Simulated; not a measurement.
# A MgS/LiCl heterostructure: alignment and tunnelling, part 5 of 5

Aim: the band alignment of MgS/LiCl and what a thin layer of the second crystal passes. The lead is MgS rock salt(001) and the layer set into it LiCl rock salt(001), on a common net of side 3.698 Å (+0.0 % and +1.6 % against typed lattice constants near PBE's). Layer spacings come from each crystal relaxed along the normal on that net, and the joins take the mean spacing. The first steps treat the bulk crystals alone. r2SCAN has lattice constants of its own, so the true strain differs.

r2SCAN DFT, plane waves, PAW files (the session's first sound run).

So far. Step 12 (Aligning the bands): The valence offset is -2.71 eV. Inside the windows the averaged potential varies by 0.0094 eV at most, within the program's limit of 0.03 eV. By hand: the valence edge lies +3.282 eV from the mean potential in the first crystal and -0.817 eV in the second, and the means differ by +1.393 eV across the join, so the offset is (-0.817) − (+3.282) + (+1.393) = -2.707 eV. Step 14 (Relaxing the interfaces): The largest force component on a free atom ends at 0.030 eV/Å.

The structure was built from a prototype and need not be the compound's stable phase.

### 15. T(E) with relaxed joins, stack MgS 7 / LiCl 5, barrier thickness 12.61 Å (continued)

Level of this step: r2SCAN DFT, plane waves, PAW files; ballistic transmission by layer matching, the first crystal as both leads.

One spin. Transmission, mean over the listed wavevectors against energy, zero at the highest filled level on the SCF mesh:

| energy (eV) | transmission, mean over the listed wavevectors |
| --- | --- |
| -1.5000 | 4.5e-4 |
| -1.2300 | 1.8e-4 |
| -0.9600 | 8.8e-5 |
| -0.7800 | 5.7e-5 |
| -0.5100 | 3.0e-5 |
| -0.2400 | 1.3e-5 |
| 0.0300 | 3.2e-8 |
| 0.2100 | 0 |
| 0.4800 | 0 |
| 0.7500 | 0 |
| 1.0200 | 0 |
| 1.2900 | 0 |
| 1.4700 | 0 |
| 1.7400 | 0 |
| 2.0100 | 0 |
| 2.2800 | 0 |
| 2.4600 | 0 |
| 2.7300 | 0 |
| 3.0000 | 0 |
| 3.2700 | 0 |
| 3.5400 | 7.1e-8 |
| 3.7200 | 6.0e-7 |
| 3.9900 | 5.5e-6 |
| 4.2600 | 5.6e-5 |
| 4.5300 | 0.00133 |
| 4.7100 | 0.0470 |
| 4.9800 | 0.0784 |
| 5.2500 | 0.197 |

At the listed wavevectors the lead's channels close after +0.03 eV and open again at +3.54 eV (grid energies). At +3.74 eV, 0.2 eV over the upper of these grid energies, the mean transmission is 7.6e-7, and at -0.17 eV it is 9.2e-6. In the worse lead the potential repeats within 2 meV, which the program lets pass.

### 16. Band offsets on the relaxed joins

This step: Band offsets by the line-up of averaged potentials, r2SCAN DFT, plane waves, PAW files.

The spacings at the joins set the interface dipole, so the alignment is repeated on the relaxed stack.

align.yaml reads:

```yaml
offset:
  left: { bulk: { run: MgS.run }, window: [5.815, 11.002], period: 2.5932 }
  right: { bulk: { run: LiCl.run }, window: [21.689, 25.894], period: 2.5152 }
  interface: { run: relaxed.run, axis: 3 }
```

The run is started by

```sh
> dft align-bands align.yaml -- --threads 4 --pin off
```

Numbers of over 12 decimals in the logs are rounded to 6 here.

Log:

```text
valence offset -2.046 eV, conduction offset +1.621 eV (right less left)
[...]
line-up +2.0535 eV
  of the cell's run: the potential's macroscopic average varies by 0.0510 eV from 21.689 to 25.894 Å, more than 0.03 eV: the crystal is too thin there to have an interior, or the window reaches out of it, or the period is not the layers'
```

Wall time 0.07 s (4 threads of Arm Neoverse V2, shared host).

Numbers from this step:

| Quantity | Value |
| --- | --- |
| valence-band offset | -2.046 eV |
| conduction-band offset | 1.621 eV |
| line-up of the mean potentials | 2.053 eV |
| climb of the potential across the left window | -8.03e-6 eV |
| climb of the potential across the right window | 0.04574 eV |

The valence offset is -2.05 eV. The program warns that the averaged potential varies by up to 0.051 eV inside a window, over its limit of 0.03 eV, so these middles are not quite bulk-like. By hand: the valence edge lies +3.282 eV from the mean potential in the first crystal and -0.817 eV in the second, and the means differ by +2.053 eV across the join, so the offset is (-0.817) − (+3.282) + (+2.053) = -2.046 eV.

### 17. A check of the settings

This step: r2SCAN DFT, plane waves, PAW files; ballistic transmission by layer matching, the first crystal as both leads; changed: output.transmission.leads = [[0, 8], [1, 15]].

System of this step: MgS (7) / LiCl (1). The cell holds 16 atoms: 7 S, 7 Mg, 1 Cl and 1 Li. Cell: a = 3.698 Å, b = 3.698 Å, c = 20.667 Å, α = 90.0°, β = 90.0°, γ = 90.0°. Regions: 0: MgS, 14 atoms (7 S and 7 Mg); 1: LiCl, 2 atoms (1 Cl and 1 Li). The structure's axis is c.

This run repeats an earlier one, its twin (the barrier run, MgS 7 / LiCl 1), with one setting changed (output.transmission.leads; files written aside). The setting was drawn as a possible misstep, on purpose. Where the input is shown as a difference, that is against the step before, not the twin.

input.yaml reads:

```yaml
crystal:
  lattice:
    - [3.698, 0.0, 0.0]
    - [0.0, 3.698, 0.0]
    - [0.0, 0.0, 20.6674687496]
  atoms:
    - { symbol: S, position: [0.0, 0.0, 0.0] }
    - { symbol: Mg, position: [0.5, 0.5, 0.0] }
    - { symbol: S, position: [0.5, 0.5, 0.1254719858] }
    - { symbol: Mg, position: [0.0, 0.0, 0.1254719858] }
    - { symbol: S, position: [0.0, 0.0, 0.2509439715] }
    - { symbol: Mg, position: [0.5, 0.5, 0.2509439715] }
    - { symbol: S, position: [0.5, 0.5, 0.3764159573] }
    - { symbol: Mg, position: [0.0, 0.0, 0.3764159573] }
    - { symbol: S, position: [0.0, 0.0, 0.501887943] }
    - { symbol: Mg, position: [0.5, 0.5, 0.501887943] }
    - { symbol: S, position: [0.5, 0.5, 0.6273599288] }
    - { symbol: Mg, position: [0.0, 0.0, 0.6273599288] }
    - { symbol: S, position: [0.0, 0.0, 0.7528319145] }
    - { symbol: Mg, position: [0.5, 0.5, 0.7528319145] }
    - { symbol: Cl, position: [0.5, 0.5, 0.8764159573] }
    - { symbol: Li, position: [0.0, 0.0, 0.8764159573] }
kpoints:
  mp_grid: { grid: [8, 8, 1] }
scf:
  occupations: { method: fixed }
  max_iter: 120
hamiltonian:
  xc: r2scan
output:
  eigenvalues: true
  transmission:
    leads: [[0, 8], [1, 15]]
    kpoints: [[0.0, 0.0]]
    e_range: [-1.5, 5.4]
    de: 0.09
  write_potential: true
  write_density: true
  volumetric_format: npy
```

The run is started by

```sh
> dft run input.yaml --threads 4 --pin off --max-ram 10240MiB --backend cpu --events-out ev --progress --plain --runs-dir out
```

Log:

```text
Error: inconsistent input (output.transmission.leads, crystal): the sites of the lead [15, 1] differ in their species, or no multiple of their step up to half the cell repeats the moments and Hubbard potentials there.
List the leads and leave barriers out. Name each by two sites of one ion a step apart, counted from 0. A search, which can't tell a lead from a barrier or a film with its gap, finds:
  [4, 6]  S1Mg1, period 2.5932 Å from a height of 5.78 Å
```

Run time: 0.09 s. Hardware: 4 threads; peak memory 0.099 GiB.

The input was rejected at the start.

The program's message: “Error: inconsistent input (output.transmission.leads, crystal): the sites of the lead [15, 1] differ in their species, or no multiple of their step up to half the cell repeats the moments and Hubbard …”

The change that led to it: output.transmission.leads = [[0, 8], [1, 15]].

### 18. What came out

```json
{
 "valence-band offset (barrier less lead)": "-2.71 eV",
 "conduction-band offset (barrier less lead)": "0.960 eV",
 "valence-band offset, relaxed joins": "-2.05 eV",
 "conduction-band offset, relaxed joins": "1.62 eV"
}
```

What this shows: On joins as laid the valence offset is -2.71 eV and the conduction offset +0.96 eV. The second crystal's gap straddles the lead's (type I), so it is a barrier for electrons and for holes. Relaxing the joins moves the cell's gap from 3.60 to 3.64 eV. The offsets join the lowest edges, whatever their valley, so carriers of one wavevector can meet a higher barrier. On relaxed joins the offsets are -2.05 and +1.62 eV, of the same type. r2SCAN still narrows gaps, if less than LDA and GGA do, and that error enters the offsets. The transmission is the mean over the listed wavevectors alone, without spin-orbit coupling.

[Logs are printed without paths, hosts, clocks, repeated set-up lines and the standing remarks that a program may print on its own settings, such as how far it seeks lower states.]

[Hosts, paths, dates, database ids (printed as entryN), source tags and the programs' standing remarks are cut or masked in the printed files.]
